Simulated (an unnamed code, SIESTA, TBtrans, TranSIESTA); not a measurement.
# Green-function transport: two Au(111) faces with their outer planes 3.9 Å apart

A study of how the conductance of two Au(111) faces with their outer planes 3.9 Å apart changes with the level of theory. The current runs along the third cell vector; the first and last atoms are layers of the leads.

Method: PBE, numerical atomic orbitals (DZP), PseudoDojo norm-conserving files converted to PSML; other levels are named step by step, in the first sound run; inputs show where later runs differ, in SIESTA 5.4.2, TranSIESTA 5.4.2, TBtrans 5.4.2 and the unnamed code.

**1. Set-up**

The cell holds 12 atoms: 12 Au. Cell: a = 2.949 Å, b = 2.949 Å, c = 30.383 Å, α = 90.0°, β = 90.0°, γ = 60.0°. Regions: left electrode layer, 3 atoms (3 Au); scattering region, 6 atoms (6 Au); right electrode layer, 3 atoms (3 Au). The structure's axis is c.

Coordinates:

```cif
data_structure
_symmetry_space_group_name_H-M 'P 1'
_symmetry_Int_Tables_number 1
_cell_length_a 2.9486
_cell_length_b 2.9486
_cell_length_c 30.3831
_cell_angle_alpha 90.000
_cell_angle_beta 90.000
_cell_angle_gamma 60.000
_cell_volume 228.77
loop_
_atom_site_label
_atom_site_type_symbol
_atom_site_fract_x
_atom_site_fract_y
_atom_site_fract_z
_atom_site_occupancy
Au1 Au 0.00000 0.00000 0.03962 1
Au2 Au 0.33333 0.33333 0.11886 1
Au3 Au 0.66667 0.66667 0.19810 1
Au4 Au 0.00000 0.00000 0.27734 1
Au5 Au 0.33333 0.33333 0.35658 1
Au6 Au 0.66667 0.66667 0.43582 1
Au7 Au 0.00000 0.00000 0.56418 1
Au8 Au 0.33333 0.33333 0.64342 1
Au9 Au 0.66667 0.66667 0.72266 1
Au10 Au 0.00000 0.00000 0.80190 1
Au11 Au 0.33333 0.33333 0.88114 1
Au12 Au 0.66667 0.66667 0.96038 1
```

**2. Bulk run of the lead**

First the electrode alone: a periodic run of one principal layer, saved for the self-energies. Its Fermi level is the reference for all that follows.

File ELEC.fdf:

```
SystemLabel ELEC
NumberOfAtoms 3
NumberOfSpecies 1
%block ChemicalSpeciesLabel
  1 79 Au
%endblock ChemicalSpeciesLabel
LatticeConstant 1.0 Ang
%block LatticeVectors
  2.948635 0.000000 0.000000
  1.474318 2.553593 0.000000
  0.000000 0.000000 7.222652
%endblock LatticeVectors
AtomicCoordinatesFormat Ang
%block AtomicCoordinatesAndAtomicSpecies
  0.000000 0.000000 1.203775 1
  1.474318 0.851198 3.611326 1
  2.948635 1.702395 6.018877 1
%endblock AtomicCoordinatesAndAtomicSpecies
XC.Functional GGA
XC.Authors PBE
PAO.BasisSize DZP
PAO.EnergyShift 0.01 Ry
PAO.SplitNorm 0.15
Mesh.Cutoff 300 Ry
ElectronicTemperature 300 K
Spin non-polarized
MaxSCFIterations 200
SCF.MustConverge true
SCF.DM.Tolerance 0.0001
SCF.H.Tolerance 0.001 eV
SCF.Mixer.Method Pulay
SCF.Mixer.Weight 0.05
SCF.Mixer.History 10
WriteMullikenPop 1
%block kgrid.MonkhorstPack
  10 0 0 0.0
  0 10 0 0.0
  0 0 14 0.0
%endblock kgrid.MonkhorstPack
Diag.ParallelOverK true
TS.HS.Save true
TS.DE.Save true
```

The run is started by

```
> OMP_NUM_THREADS=1 mpirun -n 4 siesta ELEC.fdf > dzp.lead.out
```

Log:

```text
[set-up: chosen lines alone; mixer, timer, moment and ruler lines and repeats of a warning are left out throughout]
                           *  WELCOME TO SIESTA  *
reinit: Reading from file ELEC.fdf
reinit: System Label: ELEC
Semicore shell(s) with  8 electrons included in the valence for Au
%block PAO.Basis                 # Define Basis set
# WARNING: This information might be incomplete!
Au                    5                    # Species label, number of l-shells
 n=5   0   1                         # n, l, Nzeta
   2.437
   1.000
 n=6   0   2                         # n, l, Nzeta
   6.130      4.444
   1.000      1.000
 n=5   1   1                         # n, l, Nzeta
   2.867
   1.000
 n=6   1   1                         # n, l, Nzeta
   6.130
   1.000
 n=5   2   2                         # n, l, Nzeta
   4.668      3.122
   1.000      1.000
%endblock PAO.Basis
siesta: System type = bulk
initatomlists: Number of atoms, orbitals, and projectors:      3    57    75
redata: Spin configuration                          = none
redata: Mesh Cutoff                                 =   300.0000 Ry
redata: Max. number of SCF Iter                     =      200
Total number of electrons:    57.000000
siesta: k-grid: Number of k-points = 760
Attempting to read DM from file... Failed...
InitMesh: MESH = 30 x 30 x 80 = 72000
InitMesh: Mesh cutoff (required, used) =   300.000   339.069 Ry
[...]
iscf     Eharris(eV)        E_KS(eV)     FreeEng(eV)     dDmax    Ef(eV) dHmax(eV)
   scf:    1   -12069.544115   -12084.332703   -12084.337711  1.795386  0.643170 12.004225
   scf:    2   -12088.711014   -12086.561812   -12086.566583  0.102107  0.366677 10.622071
   scf:    3   -12097.850610   -12094.424525   -12094.426389  0.656159 -1.478472  0.139268
   scf:    4   -12094.395032   -12094.412785   -12094.414698  0.021450 -1.556364  0.293186
   scf:    5   -12094.431413   -12094.425797   -12094.427629  0.021847 -1.604208  0.020069
   scf:    6   -12094.425604   -12094.425710   -12094.427544  0.001255 -1.597349  0.022590
   scf:    7   -12094.425961   -12094.425860   -12094.427696  0.001782 -1.590698  0.007348
mix: Pulay -- inversion failed, > SVD [rank/size] 3 / 6
   scf:    8   -12094.425867   -12094.425864   -12094.427700  0.000396 -1.591829  0.000375
   scf:    9   -12094.425864   -12094.425864   -12094.427700  0.000023 -1.591833  0.000225
SCF Convergence by DM+H criterion
max |DM_out - DM_in|         :     0.0000228935
max |H_out - H_in|      (eV) :     0.0002246150
SCF cycle converged after 9 iterations
[...]
siesta: E_KS(eV) =           -12094.4259
[...]
Max    0.007491    constrained
[...]
siesta: Final energy (eV):
siesta:  Band Struct. =   -1877.687338
siesta:       Kinetic =    3465.732818
siesta:       Hartree =    2219.929076
siesta:         Edftu =       0.000000
siesta:       Eso     =       0.000000
siesta:    Ext. field =       0.000000
siesta:         Exch. =   -2001.146018
siesta:         Corr. =    -123.742737
siesta:     Bulk bias =       0.000000
siesta:   Exch.-corr. =   -2124.888755
siesta:  Ion-electron =   -8258.581048
siesta:       Ion-ion =   -7396.617955
siesta:       Ekinion =       0.000000
siesta: D3 dispersion =       0.000000
siesta:         Total =  -12094.425864
siesta:         Fermi =      -1.591833
[...]
WARNING: BASIS_ENTHALPY and BASIS_HARRIS_ENTHALPY files are deprecated. They will be removed in future releases.
[...]
Mulliken Atomic Populations:
Atom #   charge [q] valence [e]  Species
     1    -0.000013   19.000013  Au
     2     0.000027   18.999973  Au
     3    -0.000013   19.000013  Au
--------------------
 Total    -0.000000
[...]
Job completed
Job completed
```

It took 6.1 s on 4 MPI ranks of Arm Neoverse V2, shared host; peak memory 0.64 GiB.

Numbers from this step:

```
free energy                                    : -12094.4277 eV
Fermi energy                                   : -1.592 eV
orbitals                                       : 57
largest coupling past the next principal layer : 0 eV
```

SIESTA lists orbital radii in bohr. The longest on the lead's atoms, 6.13 bohr, is 3.24 Å, so two such orbitals overlap up to 6.49 Å; the nearest atoms of layers two apart are 9.78 Å apart. The projectors of the pseudopotentials let the Hamiltonian reach a little farther than the overlap.

The open system couples each principal layer to its neighbours alone. The stored Hamiltonian has no element past the next layer.

**3. Self-consistent junction, 0 V, case PBE, DZP**

This step: PBE, numerical atomic orbitals (DZP), PseudoDojo norm-conserving files converted to PSML; open system by non-equilibrium Green functions (TranSIESTA 5.4.2).

Now the junction itself. A periodic cycle gives a start, then the density is found from Green functions with open boundaries, summed on a complex contour that starts below the deepest valence shell.

File DEV.fdf:

```
SystemLabel DEV
NumberOfAtoms 12
NumberOfSpecies 1
%block ChemicalSpeciesLabel
  1 79 Au
%endblock ChemicalSpeciesLabel
LatticeConstant 1.0 Ang
%block LatticeVectors
  2.948635 0.000000 0.000000
  1.474318 2.553593 0.000000
  0.000000 0.000000 30.383057
%endblock LatticeVectors
AtomicCoordinatesFormat Ang
%block AtomicCoordinatesAndAtomicSpecies
  0.000000 0.000000 1.203775 1
  1.474318 0.851198 3.611326 1
  2.948635 1.702395 6.018877 1
  0.000000 0.000000 8.426427 1
  1.474318 0.851198 10.833978 1
  2.948635 1.702395 13.241528 1
  0.000000 0.000000 17.141528 1
  1.474318 0.851198 19.549079 1
  2.948635 1.702395 21.956630 1
  0.000000 0.000000 24.364180 1
  1.474318 0.851198 26.771731 1
  2.948635 1.702395 29.179282 1
%endblock AtomicCoordinatesAndAtomicSpecies
XC.Functional GGA
XC.Authors PBE
PAO.BasisSize DZP
PAO.EnergyShift 0.01 Ry
PAO.SplitNorm 0.15
Mesh.Cutoff 300 Ry
ElectronicTemperature 300 K
Spin non-polarized
MaxSCFIterations 200
SCF.MustConverge true
SCF.DM.Tolerance 0.002
SCF.H.Tolerance 0.03 eV
TS.SCF.DM.Tolerance 0.0001
TS.SCF.H.Tolerance 2.205e-04 Ry
SCF.Mixer.Method Pulay
SCF.Mixer.Weight 0.05
SCF.Mixer.History 10
WriteMullikenPop 1
%block kgrid.MonkhorstPack
  10 0 0 0.0
  0 10 0 0.0
  0 0 2 0.0
%endblock kgrid.MonkhorstPack
%block TS.Elecs
  Left
  Right
%endblock TS.Elecs
%block TS.Elec.Left
  HS ELEC.TSHS
  DM-init bulk
  chemical-potential Left
  semi-inf-direction -A3
  electrode-position 1
  bulk true
  Eta 0.0001 eV
  Out-of-core true
  tbt.Out-of-core false
%endblock TS.Elec.Left
%block TS.Elec.Right
  HS ELEC.TSHS
  DM-init bulk
  chemical-potential Right
  semi-inf-direction +A3
  electrode-position end -1
  bulk true
  Eta 0.0001 eV
  Out-of-core true
  tbt.Out-of-core false
%endblock TS.Elec.Right
%block TS.ChemPots
  Left
  Right
%endblock TS.ChemPots
%block TS.ChemPot.Left
  mu V/2
  contour.eq
    begin
      C-Left
      T-Left
    end
%endblock TS.ChemPot.Left
%block TS.Contour.C-Left
  part circle
  from -130.0 eV + V/2 to -10 kT + V/2
  points 40
  method g-legendre
%endblock TS.Contour.C-Left
%block TS.Contour.T-Left
  part tail
  from prev to inf
  points 10
  method g-fermi
%endblock TS.Contour.T-Left
%block TS.ChemPot.Right
  mu -V/2
  contour.eq
    begin
      C-Right
      T-Right
    end
%endblock TS.ChemPot.Right
%block TS.Contour.C-Right
  part circle
  from -130.0 eV - V/2 to -10 kT - V/2
  points 40
  method g-legendre
%endblock TS.Contour.C-Right
%block TS.Contour.T-Right
  part tail
  from prev to inf
  points 10
  method g-fermi
%endblock TS.Contour.T-Right
TS.Elecs.Neglect.Principal true
TS.Contours.Eq.Pole 2.5 eV
%block TS.Contours.nEq
  neq
%endblock TS.Contours.nEq
%block TS.Contour.nEq.neq
  part line
  from -|V|/2 - 5 kT to |V|/2 + 5 kT
  delta 0.02 eV
  method mid-rule
%endblock TS.Contour.nEq.neq
Diag.ParallelOverK true
SaveElectrostaticPotential true
DM.UseSaveDM true
SolutionMethod transiesta
TS.Voltage 0 eV
TS.SCF.dQ.Converge false
TS.Contours.nEq.Eta 0.005 eV
```

The run is started by

```
> OMP_NUM_THREADS=1 mpirun -n 4 siesta DEV.fdf > dzp.scf0.out
```

Log:

```text
[set-up: chosen lines alone; mixer, timer, moment and ruler lines and repeats of a warning are left out throughout]
                           *  WELCOME TO SIESTA  *
reinit: Reading from file DEV.fdf
reinit: System Label: DEV
Semicore shell(s) with  8 electrons included in the valence for Au
# WARNING: This information might be incomplete!
siesta: System type = bulk
initatomlists: Number of atoms, orbitals, and projectors:     12   228   300
redata: Spin configuration                          = none
redata: Mesh Cutoff                                 =   300.0000 Ry
redata: Max. number of SCF Iter                     =      200
Total number of electrons:   228.000000
siesta: k-grid: Number of k-points = 116
Electrode: Left has very few k-points in the semi-infinite direction, at least 20 is recommended.
ts: Voltage                                         =    0.0000 Volts
ts: Electronic temperature                          =  300.000000 K
ts: Solution method                                 =    BTD
ts:           >> Electrodes <<
ts: >> Left
ts:   Semi-infinite direction for electrode         = negative wrt. E3
ts:   Chemical shift                                =    0.000000 eV
ts:   Electronic temperature                        =  300.000000 K
ts:   Bulk H, S in electrode region                 =    T
ts: >> Right
ts:   Semi-infinite direction for electrode         = positive wrt. E3
ts:   Chemical shift                                =    0.000000 eV
ts:   Electronic temperature                        =  300.000000 K
ts:   Bulk H, S in electrode region                 =    T
ts:            >> Residual contour <<
ts:    Number of poles                              =   16
ts:          >> Equilibrium contour <<
 Left principal cell is perfect!
 Right principal cell is perfect!
Attempting to read DM, EDM from TSDE file... Failed...
Attempting to read DM from file... Failed...
transiesta: Initialization run using siesta
InitMesh: MESH = 30 x 30 x 320 = 288000
InitMesh: Mesh cutoff (required, used) =   300.000   306.577 Ry
[...]
iscf     Eharris(eV)        E_KS(eV)     FreeEng(eV)     dDmax    Ef(eV) dHmax(eV)
   scf:    1   -48227.751264   -48320.074371   -48320.093380  1.902276  0.552966 47.987684
   scf:    2   -47790.630725   -48181.146765   -48181.156146  0.428736  1.305392223.698382
   scf:    3   -48397.969660   -48333.299607   -48333.313803  0.247729  0.399419 68.032473
   scf:    4   -48307.466833   -48340.888610   -48340.905249  0.906904 -2.440395 51.908829
   scf:    5   -48352.014199   -48346.623714   -48346.637521  0.044552 -2.317568 45.285392
   scf:    6   -48350.963957   -48349.582474   -48349.593352  0.120599 -2.364060 59.269056
   scf:    7   -48368.918111   -48360.055456   -48360.063244  0.062724 -2.596135 38.667475
   scf:    8   -48371.389449   -48374.933601   -48374.947272  0.416571 -2.578928 17.294537
   scf:    9   -48374.895616   -48374.937858   -48374.951111  0.021831 -2.598649 18.222753
   scf:   10   -48375.860512   -48375.417206   -48375.430139  0.014798 -2.621796 15.796682
   scf:   11   -48373.283274   -48376.129724   -48376.139944  0.157971 -2.840642  9.664678
   scf:   12   -48376.518167   -48376.341752   -48376.352441  0.022790 -2.870377  7.930393
   scf:   13   -48376.044333   -48376.598555   -48376.609709  0.043791 -2.771527  6.210829
   scf:   14   -48376.558531   -48376.578929   -48376.590142  0.002190 -2.767131  6.530462
   scf:   15   -48376.737542   -48376.753299   -48376.764849  0.019764 -2.814093  0.368919
   scf:   16   -48376.709736   -48376.738099   -48376.750007  0.015593 -2.877930  0.911647
   scf:   17   -48376.747266   -48376.754875   -48376.766145  0.020876 -2.871095  0.381078
   scf:   18   -48376.751684   -48376.755156   -48376.766625  0.006671 -2.872607  0.309365
   scf:   19   -48376.752691   -48376.755386   -48376.766684  0.005658 -2.875752  0.330687
   scf:   20   -48376.756177   -48376.756087   -48376.767445  0.002249 -2.876870  0.030933
   scf:   21   -48376.756079   -48376.756086   -48376.767452  0.000249 -2.876599  0.004857
SCF Convergence by DM+H criterion
max |DM_out - DM_in|         :     0.0002490380
max |H_out - H_in|      (eV) :     0.0048571275
SCF cycle converged after 21 iterations
[...]
*  WELCOME TO TRANSIESTA  *
[...]
transiesta: Initializing bulk DM in electrodes.
[...]
transiesta: Charge distribution, target =    228.00000
Total charge                  [Q]  :    228.01151
Device                        [D]  :    113.57238
Left                          [E1] :    56.57919
Left                 / device [C1] :     0.42997
Right                         [E2] :    56.57919
Right                / device [C2] :     0.42997
Other                         [O]  :      0.42081
Excess charge                [dQ]  :  1.15069E-02
ts-q:         D        E1        C1        E2        C2         dQ
ts-q:   113.619    56.579     0.430    56.579     0.432  0.600E-01
[...]
iscf     Eharris(eV)        E_KS(eV)     FreeEng(eV)     dDmax    Ef(eV) dHmax(eV)
ts-scf:    1   -55706.873501   -55706.688624   -55706.688624  0.010517 -2.876599  2.030352
ts-q:   113.377    56.579     0.413    56.579     0.406 -0.225E+00
ts-scf:    2   -55702.155250   -55705.375264   -55705.375264  0.055474 -2.876599  8.041736
ts-q:   113.573    56.579     0.426    56.579     0.426  0.485E-02
ts-scf:    3   -55707.557681   -55706.470877   -55706.470877  0.045697 -2.876599  0.142551
ts-q:   113.573    56.579     0.426    56.579     0.426  0.408E-02
ts-scf:    4   -55706.453851   -55706.462818   -55706.462818  0.000646 -2.876599  0.103238
ts-q:   113.570    56.579     0.424    56.579     0.424 -0.280E-02
ts-scf:    5   -55706.339853   -55706.405330   -55706.405330  0.001182 -2.876599  0.084624
ts-q:   113.570    56.579     0.424    56.579     0.424 -0.191E-02
ts-scf:    6   -55706.419356   -55706.411839   -55706.411839  0.000457 -2.876599  0.061355
ts-q:   113.580    56.579     0.424    56.579     0.425  0.862E-02
ts-scf:    7   -55706.477548   -55706.439745   -55706.439745  0.004153 -2.876599  0.303075
ts-q:   113.575    56.579     0.424    56.579     0.424  0.129E-02
ts-scf:    8   -55706.357354   -55706.402695   -55706.402695  0.002157 -2.876599  0.063399
ts-q:   113.573    56.579     0.424    56.579     0.424 -0.445E-03
ts-scf:    9   -55706.392516   -55706.398591   -55706.398591  0.000526 -2.876599  0.014579
mix: Pulay -- inversion failed, > SVD [rank/size] 6 / 8
ts-q:   113.573    56.579     0.424    56.579     0.424 -0.448E-03
ts-scf:   10   -55706.396848   -55706.397722   -55706.397722  0.000099 -2.876599  0.002234
SCF Convergence by DM+H criterion
max |DM_out - DM_in|         :     0.0000994019
max |H_out - H_in|      (eV) :     0.0022341023
     Q(TS) - Q(dev)          :    -0.0004482792
SCF cycle converged after 10 iterations
[...]
siesta: E_KS(eV) =           -48376.7690
[...]
Max    0.116899    constrained
[...]
Max    0.116899    constrained
[...]
transiesta: Charge distribution, target =    228.00000
Total charge                  [Q]  :    227.99955
Device                        [D]  :    113.57321
Left                          [E1] :    56.57919
Left                 / device [C1] :     0.42358
Right                         [E2] :    56.57919
Right                / device [C2] :     0.42358
Other                         [O]  :      0.42081
Excess charge                [dQ]  : -4.48279E-04
[...]
siesta: Final energy (eV):
siesta:  Band Struct. =   -7790.896927
siesta:       Kinetic =   13864.370717
siesta:       Hartree =   12709.559119
siesta:         Edftu =       0.000000
siesta:       Eso     =       0.000000
siesta:    Ext. field =       0.000000
siesta:         Exch. =   -8004.083727
siesta:         Corr. =    -494.190393
siesta:     Bulk bias =       0.000000
siesta:   Exch.-corr. =   -8498.274120
siesta:  Ion-electron =  -40977.499131
siesta:       Ion-ion =  -25474.925540
siesta:       Ekinion =       0.000000
siesta: D3 dispersion =       0.000000
siesta:         Total =  -48376.768955
ts:         E-dN  =       0.000000
ts:     Band Stru =   -3888.652200
ts:       Kinetic =    6939.341119
ts:      Ion-elec =  -41382.098300
ts:         Total =  -55706.397722
siesta:         Fermi =      -2.876599
siesta: Atomic forces (eV/Ang):
siesta:      1   -0.000000    0.000000    0.006758
siesta:      2   -0.000000   -0.000001    0.005594
siesta:      3    0.000000    0.000000    0.004698
siesta:      4    0.000001    0.000000    0.051318
siesta:      5   -0.000001   -0.000000   -0.114684
siesta:      6   -0.000002   -0.000001    0.116899
siesta:      7    0.000003    0.000001   -0.116896
siesta:      8   -0.000001   -0.000001    0.114678
siesta:      9    0.000001    0.000001   -0.051329
siesta:     10    0.000000    0.000000   -0.004684
siesta:     11   -0.000001   -0.000001   -0.005595
siesta:     12    0.000000    0.000001   -0.006758
siesta: ----------------------------------------
siesta:    Tot    0.000000   -0.000000   -0.000002
[...]
WARNING: BASIS_ENTHALPY and BASIS_HARRIS_ENTHALPY files are deprecated. They will be removed in future releases.
[...]
Mulliken Atomic Populations:
Atom #   charge [q] valence [e]  Species
     1    -0.000013   19.000013  Au
     2     0.000029   18.999971  Au
     3    -0.001398   19.001398  Au
     4     0.003509   18.996491  Au
     5     0.001075   18.998925  Au
     6    -0.002982   19.002982  Au
     7    -0.002974   19.002974  Au
     8     0.001076   18.998924  Au
     9     0.003507   18.996493  Au
    10    -0.001396   19.001396  Au
    11     0.000029   18.999971  Au
    12    -0.000013   19.000013  Au
--------------------
 Total     0.000448
[...]
Job completed
Job completed
```

It took 59 s on 4 MPI ranks; peak memory 0.77 GiB.

Numbers from this step:

```
orbitals                         : 228
excess charge of the open region : -4.48e-4 e
```

The open region is not held to a fixed charge; it ends 4.5e-4 electron under neutrality, which is small.

(Continued in part 2 of 4.)

[Logs are printed without paths, hosts, clocks, repeated set-up lines and the standing remarks that a program may print on its own settings, such as how far it seeks lower states.]

[Hosts, paths, dates, database ids (printed as entryN), source tags and the programs' standing remarks are cut or masked in the printed files.]

[The hand estimate by Mott's formula is printed only where it lies within 25 % of the full integral.]
